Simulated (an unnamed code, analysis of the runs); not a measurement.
# Scatterers in a linear Fe chain, part 3 of 3

Aim: how strongly do single defects scatter electrons in this chain?

unnamed code; DFT PBE, plane waves, PAW; relaxation of a chain's period (the session's first sound run).

So far, conductance of the junction (G₀): step 5 (transmission, 14 atoms, defect S set into the chain) 0.628; step 9 (the open system, 13 atoms, defect one Fe replaced by Os) 1.49.

In doubt: warnings of the run leave room for a lower electronic state (steps 4, 5, 8, 9, 11), so energies may not be the lowest and differences between runs may mislead.

## (11) A repeat with changed settings: output.transmission.temperature = 600.0

This step: DFT PBE, plane waves, PAW; transmission of a junction in a chain; changed: output.transmission.temperature = 600.0 (unnamed code).

System of this step: linear Fe chain, S set into the chain. The cell holds 14 atoms: 13 Fe and 1 S. Cell: a = 7.500 Å, b = 7.500 Å, c = 31.505 Å, α = 90.0°, β = 90.0°, γ = 90.0°. Regions: held atoms, 7 atoms (7 Fe); free atoms, 7 atoms (6 Fe and 1 S). Vacuum lies along a and b. The structure's axis is c.

The atoms of the transmission run (S set into the chain) are kept and the input is varied, to see whether the result depends on it. The ELF is not written this time.

input.yaml reads:

```yaml
crystal:
  lattice:
    - [7.5, 0.0, 0.0]
    - [0.0, 7.5, 0.0]
    - [0.0, 0.0, 31.505149149]
  atoms:
    - { symbol: Fe, position: [0.5, 0.5, 0.0], spin: 2.95 }
    - { symbol: Fe, position: [0.5, 0.5, 0.071923162], spin: 2.95 }
    - { symbol: Fe, position: [0.5, 0.5, 0.143846323], spin: 2.95 }
    - { symbol: Fe, position: [0.5, 0.5, 0.215769485], spin: 2.95 }
    - { symbol: Fe, position: [0.5, 0.5, 0.2852172198], spin: 2.96 }
    - { symbol: Fe, position: [0.5, 0.5, 0.3626492001], spin: 2.97 }
    - { symbol: Fe, position: [0.5, 0.5, 0.4317531176], spin: 3.02 }
    - { symbol: Fe, position: [0.5, 0.5, 0.5681792209], spin: 3.02 }
    - { symbol: Fe, position: [0.5, 0.5, 0.6373161425], spin: 2.97 }
    - { symbol: Fe, position: [0.5, 0.5, 0.7147755023], spin: 2.96 }
    - { symbol: Fe, position: [0.5, 0.5, 0.784230515], spin: 2.95 }
    - { symbol: Fe, position: [0.5, 0.5, 0.856153677], spin: 2.95 }
    - { symbol: Fe, position: [0.5, 0.5, 0.928076838], spin: 2.95 }
    - { symbol: S, position: [0.5, 0.5, 0.4999602801], spin: 0.11 }
magnetization:
  spin_polarized: true
kpoints:
  mp_grid: { grid: [1, 1, 4] }
scf:
  occupations: { method: fermi_dirac, width: 0.05 }
hamiltonian:
  xc: pbe
output:
  transmission:
    e_range: [-2, 2]
    de: 0.035
    kmesh: [1, 1]
    reduced_basis: true
    leads: [[12, 0]]
    temperature: 600.0
  dos: { projected: true, e_range: [-4, 3] }
  write_potential: true
  write_density: true
  volumetric_format: npy
```

Launch:

```sh
$ dft run input.yaml --threads 4 --pin off --max-ram 8192MiB --backend cpu --events-out ev --progress --plain --runs-dir out
```

The job ended after 5.2 min (4 threads of Arm Neoverse V2, shared host; peak memory 5.3 GiB).

This step gave:

```yaml
energy_at_zero_smearing: -59107.8517 eV
total_moment: 43.99 μB
absolute_moment: 44.39 μB
transmission_at_the_energy_nearest_the_fermi_level_spin_up: 0.3886
transmission_at_the_energy_nearest_the_fermi_level_spin_down: 0.8452
step_of_the_lead_s_hamiltonian: 30.8 meV
conductance_of_the_junction: 0.6425 G₀
```

The transmission by energy, zero at the Fermi level:

```csv
energy (eV),spin up,spin down
-2.000,2.13,0.339
-1.895,2.04,0.379
-1.790,2.13,0.421
-1.685,1.52,0.460
-1.615,1.12,0.481
-1.510,1.40,0.502
-1.405,1.32,0.508
-1.300,1.49,0.497
-1.265,1.53,0.490
-1.195,1.46,0.585
-1.090,1.00,0.558
-0.985,0.789,0.874
-0.915,0.746,1.45
-0.810,0.710,2.30
-0.705,0.673,2.15
-0.600,0.627,1.95
-0.495,0.576,2.20
-0.425,0.542,2.50
-0.390,0.525,2.46
-0.285,0.478,1.60
-0.215,0.450,1.33
-0.110,0.416,1.24
-0.005,0.389,0.845
0.100,0.369,0.550
0.205,0.356,0.507
0.310,0.349,0.604
0.415,0.345,0.713
0.485,0.345,0.882
0.590,0.347,1.29
0.695,0.350,1.81
0.800,0.353,2.24
0.905,0.356,2.38
1.010,0.356,2.42
1.115,0.354,2.40
1.185,0.351,2.39
1.290,0.344,2.45
1.325,0.341,2.45
1.395,0.336,2.35
1.500,0.354,2.06
1.605,0.386,1.89
1.710,0.420,1.85
1.815,0.451,1.95
1.885,0.473,0.289
```

Table of open channels of the lead by energy, zero at the Fermi level:

```csv
energy (eV),spin up,spin down
-2.00,4,1
-1.90,4,1
-1.79,4,1
-1.69,4,1
-1.58,4,1
-1.48,4,1
-1.37,4,1
-1.23,4,1
-1.12,4,3
-1.02,3,3
-0.92,3,3
-0.81,1,3
-0.70,1,3
-0.60,1,3
-0.49,1,4
-0.39,1,4
-0.28,1,4
-0.18,1,4
-0.07,1,5
-0.01,1,5
0.07,1,5
0.17,1,5
0.28,1,6
0.38,1,6
0.48,1,6
0.59,1,6
0.69,1,6
0.80,1,5
0.91,1,5
1.01,1,5
1.11,1,4
1.22,1,4
1.36,1,4
1.47,3,4
1.57,3,4
1.68,3,4
1.78,3,4
1.89,3,2
1.99,3,3
```

It took 5.2 min against 4.5 min for the run it varies, and the conductance is 0.642 G₀ against 0.628 G₀.

The two runs compared:

```csv
quantity,this run,the run it varies,difference
conductance of the junction (G₀),0.64250,0.62787,0.0146
```

## (12) Results

```
conductance of the perfect wire                                  : 3.00 G₀
conductance, S set into the chain                                : 0.628 G₀ (one error term of 406 %, so a rough value at best)
thermopower, S set into the chain                                : 19.1 μV/K (rough, as the conductance is)
spin polarisation of T at the Fermi level, S set into the chain  : -36.2 %
conductance, one Fe replaced by Os                               : 1.49 G₀
thermopower, one Fe replaced by Os                               : 0.538 μV/K
spin polarisation of T at the Fermi level, one Fe replaced by Os : -34.9 %
```

In words: The lowest conductance comes with S set into the chain (0.628 G₀) and the highest with one Fe replaced by Os (1.49 G₀); the error terms are large enough to blur that order. With S set into the chain, 21 % of the conductance of that run's own lead (2.97 G₀) is left, so it blocks most of the current. With one Fe replaced by Os, 50 % of the conductance of that run's own lead (3.00 G₀) is left. Transport is coherent and elastic here: the atoms are frozen, so scattering by vibrations plays no part. The free region is short: held atoms still bear up to 0.5 eV/Å after a relaxation. Spin-orbit coupling is left out, which matters for the bands of heavy atoms. No search over magnetic orders was made; another may lie lower. In 3 runs the program finds the step of the lead's Hamiltonian too large, so longer leads may change the transmission. One term of the program's error estimate for a conductance, of a junction or of the perfect wire, reaches 406 % in this session. The program warns that another magnetic order came up in at least one run, so relaxation and transmission may not share one magnetic state, and it may not be the lowest. For the perfect chain only parallel moments were started; its antiparallel and spiral orders were not tested. The lead's cell of one atom keeps the chain straight and evenly spaced; a zigzag or dimerised form may lie lower.

[Logs are printed without paths, hosts, clocks, repeated set-up lines and the standing remarks that a program may print on its own settings, such as how far it seeks lower states.]

[Hosts, paths, dates, database ids (printed as entryN), source tags and the programs' standing remarks are cut or masked in the printed files.]
